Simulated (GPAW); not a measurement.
# Local fields in the sheet polarisability of CaCl2 (1T monolayer)

What do local fields do to the response of CaCl2 (1T monolayer)?

Method: PBE and many-body steps on it, plane waves, in GPAW 26.7.0.

### 1. The starting structure

The cell holds 3 atoms: 1 Ca and 2 Cl. Cell: a = 4.131 Å, b = 4.131 Å, c = 14.200 Å, α = 90.0°, β = 90.0°, γ = 120.0°. Vacuum lies along c.

Coordinates:

```cif
data_structure
_symmetry_space_group_name_H-M 'P 1'
_symmetry_Int_Tables_number 1
_cell_length_a 4.1313
_cell_length_b 4.1313
_cell_length_c 14.2000
_cell_angle_alpha 90.000
_cell_angle_beta 90.000
_cell_angle_gamma 120.000
_cell_volume 209.89
loop_
_atom_site_label
_atom_site_type_symbol
_atom_site_fract_x
_atom_site_fract_y
_atom_site_fract_z
_atom_site_occupancy
Ca1 Ca 0.00000 0.00000 0.50000 1
Cl2 Cl 0.33333 0.66667 0.59842 1
Cl3 Cl 0.66667 0.33333 0.40158 1
```

The structure was relaxed with PBE. The runs that relaxed it are not among those shown.

### 2. Empty states on the mesh, 15×15×1 mesh, 279 bands

This step: GPAW 26.7.0; DFT, PBE, plane waves, PAW.

The sums over transitions need many empty states on a uniform mesh; this step solves for them.

File run.py:

```python
import json
import numpy as np
from gpaw.mpi import world
from gpaw import GPAW

calc = GPAW('gs.gpw').fixed_density(kpts={'size': (15, 15, 1), 'gamma': True},
    nbands=325,
    convergence={'bands': 279},
    txt='nscf.txt')
calc.write('full.gpw', mode='all')
res = {}
kpts = calc.get_ibz_k_points()
res['kpts'] = kpts
res['eigenvalues'] = [calc.get_eigenvalues(kpt=k) for k in range(len(kpts))]
res['n_electrons'] = calc.get_number_of_electrons()

if world.rank == 0:
    with open('result.json', 'w') as f:
        json.dump(res, f, default=lambda x: x.tolist())
```

Started as:

```
$ mpirun -n 8 gpaw python run.py
```

Numbers of over 12 decimals in the logs are rounded to 6 here.

The program printed:

```text
Diagonalizing LCAO Hamiltonian
Converting LCAO to pw mode
convergence criteria:
- Maximum integral of absolute [eigenst]ate change: 4e-08 eV^2 / valence electron
maximum number of iterations: 100

SCF iterations
|iter     |     time |      energy | eigst |  dens |
|iter:   1|  |             | +4.53 |       |
|iter:   2|  |             | +3.34 |       |
|iter:   3|  |             | +2.21 |       |
[...]
|iter:  14|  |             | -6.70 |       |
|iter:  15|  |             | -7.17 |       |
|iter:  16|  |             | -7.44c|       |
SCF steps: 16
  __  _  _
 | _ |_)|_||  |
 |__||  | ||/\| - 26.7.0

Input parameters:
  mode=PW(ecut=450.000000),
  convergence={'bands': 279},
  gpts=array([21, 21, 70]),
  kpts=MonkhorstPack(size=(15, 15, 1), gamma=True),
  maxiter=100,
  nbands=325,
  occupations=Occupations(name='fermi-dirac', width=0.001, fixmagmom=False),
  parallel={},
  xc=XC(name='PBE')
# Writing to full.gpw (mode='all')
  [... matrices ...]

timing:  # [seconds]
  Total: 0.981  # ━━━━━━━━━━━━━━━━━━━━━━━━━━━━━━━━━━━━━━━━━━━━━━━━━━━━━━━━━━━
```

Run time: 5.4 min. Hardware: 8 MPI ranks of Intel Xeon Platinum 8375C at 2.90GHz (Ice Lake), shared host; peak memory 2.3 GiB.

Numbers from this step:

| Quantity | Value |
| --- | --- |
| gap | 5.807 eV |
| k of the valence top | 0.2667, -0.1333, 0 |
| k of the conduction bottom | 0.4667, 0, 0 |
| least direct gap | 6.028 eV |
| k points computed | 27 |
| lowest point of the top converged band, above the valence top | 70.1157 eV |

On this mesh the gap is 5.807 eV.

### 3. RPA response

The response function is computed on a frequency grid, with local fields up to the given cutoff.

This step: linear response, RPA, on PBE, plane waves, PAW.

File run.py:

```python
import json
import numpy as np
from gpaw.mpi import world
from gpaw.response.df import DielectricFunction

df = DielectricFunction('full.gpw',
    ecut=50,
    nbands=279,
    eta=0.2,
    frequencies={'type': 'nonlinear', 'domega0': 0.05, 'omega2': 10.0},
    intraband=False,
    truncation='2D',
    txt='df.txt')
res = {'optical': {}, 'eels': []}
for d in 'x':
    y0, y = df.get_polarizability(direction=d, xc='RPA', filename=None)
    res['optical'][d] = [y0.real, y0.imag, y.real, y.imag]
res['w'] = df.get_frequencies()
for q_c in [[0.0666666667, 0, 0], [0.2, 0, 0], [0.4666666667, 0, 0], [0.8, 0, 0], [1.2, 0, 0]]:
    res['eels'].append(df.get_eels_spectrum(q_c=q_c, xc='RPA', filename=None))

if world.rank == 0:
    with open('result.json', 'w') as f:
        json.dump(res, f, default=lambda x: x.tolist())
```

Started as:

```
$ mpirun -n 8 gpaw python run.py
```

The program printed:

```text
Using integrator: PointIntegrator
NonLinearFrequencyDescriptor(from 0.000 to 110.087 eV, 397 points)
Nonperiodic BCs:  [False False  True]
Using integrator: PointIntegrator
NonLinearFrequencyDescriptor(from 0.000 to 110.087 eV, 397 points)
Nonperiodic BCs:  [False False  True]

Calculating chi0 body with:
    Ground state adapter containing:
    Number of spins: 1
    Number of kpoints: 225
    Number of irreducible kpoints: 27
    Number of completely occupied states: 12
    Number of partially occupied states: 12
    Occupied states memory: 5.652466 M / cpu

    Linear response parametrization:
    q_c: [0.0, 0.0, 0.0]
    Number of frequency points: 397
    Planewave cutoff: 50.0
    Number of bands: 279
    Number of planewaves: 191
    Broadening (eta): 0.2
    comm.size: 8
    kncomm.size: 8
    blockcomm.size: 1

    Memory estimate of potentially large arrays:
        chi0_wGG: 220.992386 M / cpu
Integrating chi0 body.

Symmetries of q_c:
    Direct symmetries (Uq -> q): 12
    Indirect symmetries (TUq -> q): 0
In total 12 allowed symmetries.

  [... matrices ...]
27 groups of equivalent kpoints. 88.0% reduction.

Integral kind: spectral function

Calculating chi0 optical extensions with:
    Ground state adapter containing:
    Number of spins: 1
    Number of kpoints: 225
    Number of irreducible kpoints: 27
    Number of completely occupied states: 12
    Number of partially occupied states: 12
    Occupied states memory: 5.652466 M / cpu

    Linear response parametrization:
    Number of frequency points: 397
    Planewave cutoff: 50.0
    Number of bands: 279
    Number of planewaves: 191
    Broadening (eta): 0.2
Integrating chi0 head and wings.

Symmetries of q_c:
    Direct symmetries (Uq -> q): 12
    Indirect symmetries (TUq -> q): 0
In total 12 allowed symmetries.

  [... matrices ...]
27 groups of equivalent kpoints. 88.0% reduction.

Integral kind: spectral function wings

Calculating chi0 body with:
    Ground state adapter containing:
    Number of spins: 1
    Number of kpoints: 225
    Number of irreducible kpoints: 27
    Number of completely occupied states: 12
    Number of partially occupied states: 12
    Occupied states memory: 5.652466 M / cpu

    Linear response parametrization:
    q_c: [0.0666666667, 0.0, 0.0]
    Number of frequency points: 397
    Planewave cutoff: 50.0
    Number of bands: 279
    Number of planewaves: 182
    Broadening (eta): 0.2
    comm.size: 8
    kncomm.size: 8
    blockcomm.size: 1

    Memory estimate of potentially large arrays:
        chi0_wGG: 200.656555 M / cpu
Integrating chi0 body.

Symmetries of q_c:
    Direct symmetries (Uq -> q): 2
    Indirect symmetries (TUq -> q): 0
In total 2 allowed symmetries.

  [... matrices ...]
120 groups of equivalent kpoints. 46.666667% reduction.

Integral kind: spectral function

[... 4 further calls ...]
```

Run time: 4.9 min. Hardware: 8 MPI ranks; peak memory 6.6 GiB.

This step gave:

```
static polarisability of the sheet (Å) : 0.7497
the same without local fields          : 0.9688
```

The static value is 0.75.

RPA, broadening 0.2 eV. Table of Im polarisability of the sheet by photon energy; read off at these points:

```tsv
photon energy (eV)	xx, no local fields (Å)	xx, local fields (Å)
0.0	0	0
1.0	0.00506	0.00368
2.0	0.0112	0.00814
3.0	0.0205	0.0147
4.0	0.0378	0.0269
5.0	0.0849	0.0589
6.0	0.493	0.316
7.0	1.71	1.23
8.0	2.31	1.71
8.2	2.51	1.96
8.4	2.37	2.02
9.0	1.35	1.24
10.0	1.04	0.788
11.0	1.05	0.679
12.0	1.13	0.544
12.2	1.27	0.605
13.0	1.01	0.624
14.0	0.689	0.531
15.0	0.536	0.370
16.0	0.652	0.335
17.0	0.465	0.362
18.0	0.362	0.441
19.0	0.209	0.425
20.0	0.158	0.360
21.0	0.126	0.279
22.0	0.0864	0.276
23.0	0.0622	0.212
24.0	0.0702	0.167
25.0	0.263	0.166
26.0	0.589	0.166
26.4	0.788	0.163
27.0	0.647	0.179
28.0	0.171	0.240
29.0	0.0941	0.251
30.0	0.0684	0.206
31.0	0.0657	0.123
32.0	0.0437	0.117
33.0	0.0382	0.0959
34.0	0.0247	0.103
35.0	0.0179	0.109
36.0	0.0187	0.0971
37.0	0.0140	0.105
38.0	0.0136	0.0795
39.0	0.0131	0.0637
```

### 4. RPA response, local-field cutoff (15×15×1 mesh, 279 bands, screening to 15 eV, broadening 0.2 eV)

run.py: that of step 3 with these lines changed.

```diff
@@ -6,3 +6,3 @@
 df = DielectricFunction('full.gpw',
-    ecut=50,
+    ecut=15,
     nbands=279,
@@ -18,3 +18,3 @@
 res['w'] = df.get_frequencies()
-for q_c in [[0.0666666667, 0, 0], [0.2, 0, 0], [0.4666666667, 0, 0], [0.8, 0, 0], [1.2, 0, 0]]:
+for q_c in [[0.4666666667, 0, 0]]:
     res['eels'].append(df.get_eels_spectrum(q_c=q_c, xc='RPA', filename=None))
```

Started as:

```
$ mpirun -n 8 gpaw python run.py
```

The program printed:

```text
Using integrator: PointIntegrator
NonLinearFrequencyDescriptor(from 0.000 to 110.087 eV, 397 points)
Nonperiodic BCs:  [False False  True]
Using integrator: PointIntegrator
NonLinearFrequencyDescriptor(from 0.000 to 110.087 eV, 397 points)
Nonperiodic BCs:  [False False  True]

Calculating chi0 body with:
    Ground state adapter containing:
    Number of spins: 1
    Number of kpoints: 225
    Number of irreducible kpoints: 27
    Number of completely occupied states: 12
    Number of partially occupied states: 12
    Occupied states memory: 5.652466 M / cpu

    Linear response parametrization:
    q_c: [0.0, 0.0, 0.0]
    Number of frequency points: 397
    Planewave cutoff: 15.0
    Number of bands: 279
    Number of planewaves: 39
    Broadening (eta): 0.2
    comm.size: 8
    kncomm.size: 8
    blockcomm.size: 1

    Memory estimate of potentially large arrays:
        chi0_wGG: 9.213821 M / cpu
Integrating chi0 body.

Symmetries of q_c:
    Direct symmetries (Uq -> q): 12
    Indirect symmetries (TUq -> q): 0
In total 12 allowed symmetries.

  [... matrices ...]
27 groups of equivalent kpoints. 88.0% reduction.

Integral kind: spectral function

Calculating chi0 optical extensions with:
    Ground state adapter containing:
    Number of spins: 1
    Number of kpoints: 225
    Number of irreducible kpoints: 27
    Number of completely occupied states: 12
    Number of partially occupied states: 12
    Occupied states memory: 5.652466 M / cpu

    Linear response parametrization:
    Number of frequency points: 397
    Planewave cutoff: 15.0
    Number of bands: 279
    Number of planewaves: 39
    Broadening (eta): 0.2
Integrating chi0 head and wings.

Symmetries of q_c:
    Direct symmetries (Uq -> q): 12
    Indirect symmetries (TUq -> q): 0
In total 12 allowed symmetries.

  [... matrices ...]
27 groups of equivalent kpoints. 88.0% reduction.

Integral kind: spectral function wings

Calculating chi0 body with:
    Ground state adapter containing:
    Number of spins: 1
    Number of kpoints: 225
    Number of irreducible kpoints: 27
    Number of completely occupied states: 12
    Number of partially occupied states: 12
    Occupied states memory: 5.652466 M / cpu

    Linear response parametrization:
    q_c: [0.4666666667, 0.0, 0.0]
    Number of frequency points: 397
    Planewave cutoff: 15.0
    Number of bands: 279
    Number of planewaves: 26
    Broadening (eta): 0.2
    comm.size: 8
    kncomm.size: 8
    blockcomm.size: 1

    Memory estimate of potentially large arrays:
        chi0_wGG: 4.095032 M / cpu
Integrating chi0 body.

Symmetries of q_c:
    Direct symmetries (Uq -> q): 2
    Indirect symmetries (TUq -> q): 0
In total 2 allowed symmetries.

  [... matrices ...]
120 groups of equivalent kpoints. 46.666667% reduction.

Integral kind: spectral function
```

The job ended after 90 s (8 MPI ranks; peak memory 3.4 GiB).

This step gave:

```yaml
static_polarisability_of_the_sheet_a: 0.8104
the_same_without_local_fields: 0.9688
```

The static value is 0.81.

### 5. RPA response, fewer bands (15×15×1 mesh, 17 bands, screening to 50 eV, broadening 0.2 eV)

run.py: that of step 4 with these lines changed.

```diff
@@ -6,4 +6,4 @@
 df = DielectricFunction('full.gpw',
-    ecut=15,
-    nbands=279,
+    ecut=50,
+    nbands=17,
     eta=0.2,
@@ -18,3 +18,3 @@
 res['w'] = df.get_frequencies()
-for q_c in [[0.4666666667, 0, 0]]:
+for q_c in []:
     res['eels'].append(df.get_eels_spectrum(q_c=q_c, xc='RPA', filename=None))
```

Started as:

```
$ mpirun -n 8 gpaw python run.py
```

The program printed:

```text
Using integrator: PointIntegrator
NonLinearFrequencyDescriptor(from 0.000 to 46.573 eV, 319 points)
Nonperiodic BCs:  [False False  True]
Using integrator: PointIntegrator
NonLinearFrequencyDescriptor(from 0.000 to 46.573 eV, 319 points)
Nonperiodic BCs:  [False False  True]

Calculating chi0 body with:
    Ground state adapter containing:
    Number of spins: 1
    Number of kpoints: 225
    Number of irreducible kpoints: 27
    Number of completely occupied states: 12
    Number of partially occupied states: 12
    Occupied states memory: 5.652466 M / cpu

    Linear response parametrization:
    q_c: [0.0, 0.0, 0.0]
    Number of frequency points: 319
    Planewave cutoff: 50.0
    Number of bands: 17
    Number of planewaves: 191
    Broadening (eta): 0.2
    comm.size: 8
    kncomm.size: 8
    blockcomm.size: 1

    Memory estimate of potentially large arrays:
        chi0_wGG: 177.573227 M / cpu
Integrating chi0 body.

Symmetries of q_c:
    Direct symmetries (Uq -> q): 12
    Indirect symmetries (TUq -> q): 0
In total 12 allowed symmetries.

  [... matrices ...]
27 groups of equivalent kpoints. 88.0% reduction.

Integral kind: spectral function

Calculating chi0 optical extensions with:
    Ground state adapter containing:
    Number of spins: 1
    Number of kpoints: 225
    Number of irreducible kpoints: 27
    Number of completely occupied states: 12
    Number of partially occupied states: 12
    Occupied states memory: 5.652466 M / cpu

    Linear response parametrization:
    Number of frequency points: 319
    Planewave cutoff: 50.0
    Number of bands: 17
    Number of planewaves: 191
    Broadening (eta): 0.2
Integrating chi0 head and wings.

Symmetries of q_c:
    Direct symmetries (Uq -> q): 12
    Indirect symmetries (TUq -> q): 0
In total 12 allowed symmetries.

  [... matrices ...]
27 groups of equivalent kpoints. 88.0% reduction.

Integral kind: spectral function wings
```

Wall time 15 s (8 MPI ranks); peak memory 4.8 GiB.

Numbers from this step:

```yaml
static_polarisability_of_the_sheet_a: 0.4850
the_same_without_local_fields: 0.5176
```

### 6. RPA response, scissors (15×15×1 mesh, 279 bands, screening to 50 eV, broadening 0.2 eV)

run.py: that of step 5 with these lines changed.

```diff
@@ -7,3 +7,3 @@
     ecut=50,
-    nbands=17,
+    nbands=279,
     eta=0.2,
@@ -12,2 +12,3 @@
     truncation='2D',
+    eshift=1.0,
     txt='df.txt')
```

Started as:

```
$ mpirun -n 8 gpaw python run.py
```

The program printed:

```text
Using integrator: PointIntegrator
NonLinearFrequencyDescriptor(from 0.000 to 110.087 eV, 397 points)
Nonperiodic BCs:  [False False  True]
Using integrator: PointIntegrator
NonLinearFrequencyDescriptor(from 0.000 to 110.087 eV, 397 points)
Nonperiodic BCs:  [False False  True]

Calculating chi0 body with:
    Ground state adapter containing:
    Number of spins: 1
    Number of kpoints: 225
    Number of irreducible kpoints: 27
    Number of completely occupied states: 12
    Number of partially occupied states: 12
    Occupied states memory: 5.652466 M / cpu

[...]
Ground state adapter containing:
    Number of spins: 1
    Number of kpoints: 225
    Number of irreducible kpoints: 27
    Number of completely occupied states: 12
    Number of partially occupied states: 12
    Occupied states memory: 5.652466 M / cpu

    Linear response parametrization:
    Number of frequency points: 397
    Planewave cutoff: 50.0
    Number of bands: 279
    Number of planewaves: 191
    Broadening (eta): 0.2
Integrating chi0 head and wings.

Symmetries of q_c:
    Direct symmetries (Uq -> q): 12
    Indirect symmetries (TUq -> q): 0
In total 12 allowed symmetries.

  [... matrices ...]
27 groups of equivalent kpoints. 88.0% reduction.

Integral kind: spectral function wings
```

Elapsed: 44 s, on 8 MPI ranks; peak memory 6.6 GiB.

Numbers from this step:

```
static polarisability of the sheet (Å) : 0.6849
the same without local fields          : 0.8760
```

The static value is 0.68.

RPA, broadening 0.2 eV. Im polarisability of the sheet against photon energy; read off at these points:

```tsv
photon energy (eV)	xx, no local fields (Å)	xx, local fields (Å)
0.0	0	0
1.0	0.00354	0.00259
2.0	0.00765	0.00559
3.0	0.0132	0.00962
4.0	0.0220	0.0159
5.0	0.0390	0.0279
6.0	0.0859	0.0598
7.0	0.498	0.319
8.0	1.71	1.23
9.0	2.31	1.72
9.2	2.51	1.97
9.4	2.37	2.03
10.0	1.36	1.25
11.0	1.04	0.793
12.0	1.05	0.681
13.0	1.13	0.544
13.2	1.27	0.611
14.0	1.01	0.627
15.0	0.688	0.537
16.0	0.535	0.371
17.0	0.651	0.337
18.0	0.467	0.365
19.0	0.363	0.443
20.0	0.209	0.431
21.0	0.158	0.363
22.0	0.126	0.284
23.0	0.0869	0.280
24.0	0.0623	0.217
25.0	0.0704	0.171
26.0	0.262	0.169
27.0	0.587	0.168
27.4	0.778	0.166
28.0	0.629	0.182
29.0	0.172	0.244
30.0	0.0946	0.257
31.0	0.0683	0.209
32.0	0.0657	0.125
33.0	0.0439	0.118
34.0	0.0386	0.0959
35.0	0.0248	0.104
36.0	0.0178	0.110
37.0	0.0186	0.0981
38.0	0.0141	0.105
39.0	0.0137	0.0804
```

### 7. RPA response, more bands than the file holds (15×15×1 mesh, 837 bands, screening to 30 eV, broadening 0.2 eV)

run.py: that of step 6 with these lines changed.

```diff
@@ -6,4 +6,4 @@
 df = DielectricFunction('full.gpw',
-    ecut=50,
-    nbands=279,
+    ecut=30,
+    nbands=837,
     eta=0.2,
@@ -12,3 +12,2 @@
     truncation='2D',
-    eshift=1.0,
     txt='df.txt')
```

Started as:

```
$ mpirun -n 8 gpaw python run.py
```

The program printed:

```text

--- the script ended with ---
AssertionError: (837, 325)
```

It took 14 s on 8 MPI ranks; peak memory 1.4 GiB.

The run stopped with an error after 14 s.

The fault put into this input: more bands than the file holds.

### 8. The runs together

Times are wall times on 8 MPI ranks of Intel Xeon Platinum 8375C at 2.90GHz (Ice Lake), shared host, good to a factor of about two.

The polarisability of a sheet is α = (ε − 1) L / 4π, with L the height of the cell, and does not depend on L.

```tsv
run	static polarisability (Å)	without local fields	time
RPA response	0.75	0.97	4.9 min
RPA response, local-field cutoff (15×15×1 mesh, 279 bands, screening to 15 eV, broadening 0.2 eV)	0.81	0.97	90 s
RPA response, fewer bands (15×15×1 mesh, 17 bands, screening to 50 eV, broadening 0.2 eV)	0.48	0.52	15 s
RPA response, scissors (15×15×1 mesh, 279 bands, screening to 50 eV, broadening 0.2 eV)	0.68	0.88	44 s
```

### 9. Results

```yaml
rpa_response: static polarisability (Å) 0.75
rpa_response_local_field_cutoff_15x15x1_mesh_279_bands_screening_to_15_ev_broadening_0p2_ev: static polarisability (Å) 0.81
rpa_response_fewer_bands_15x15x1_mesh_17_bands_screening_to_50_ev_broadening_0p2_ev: static polarisability (Å) 0.48
rpa_response_scissors_15x15x1_mesh_279_bands_screening_to_50_ev_broadening_0p2_ev: static polarisability (Å) 0.68
```

**Reading.** In the optical limit the electronic static polarisability (Å) is 0.75, against 0.97 without local fields. RPA response, local-field cutoff (15×15×1 mesh, 279 bands, screening to 15 eV, broadening 0.2 eV): static polarisability (Å) = 0.81. RPA response, fewer bands (15×15×1 mesh, 17 bands, screening to 50 eV, broadening 0.2 eV): static polarisability (Å) = 0.48. RPA response, scissors (15×15×1 mesh, 279 bands, screening to 50 eV, broadening 0.2 eV): static polarisability (Å) = 0.68. ε(0) converges slowly with a Γ-centred mesh, and this one is not shown settled. Unless a shift is named, the levels are those of the density functional, and only a kernel with a long-range part can bind an exciton.

[Paths, hosts, dates, memory and timing lines, banners, echoed tables and standing remarks are left out of the program output.]

[Logs are printed without paths, hosts, clocks, repeated set-up lines and the standing remarks that a program may print on its own settings, such as how far it seeks lower states.]

[Runs of the session that timed out or met a known fault of the program may be left out.]

[Hosts, paths, dates, database ids (printed as entryN), source tags and the programs' standing remarks are cut or masked in the printed files.]
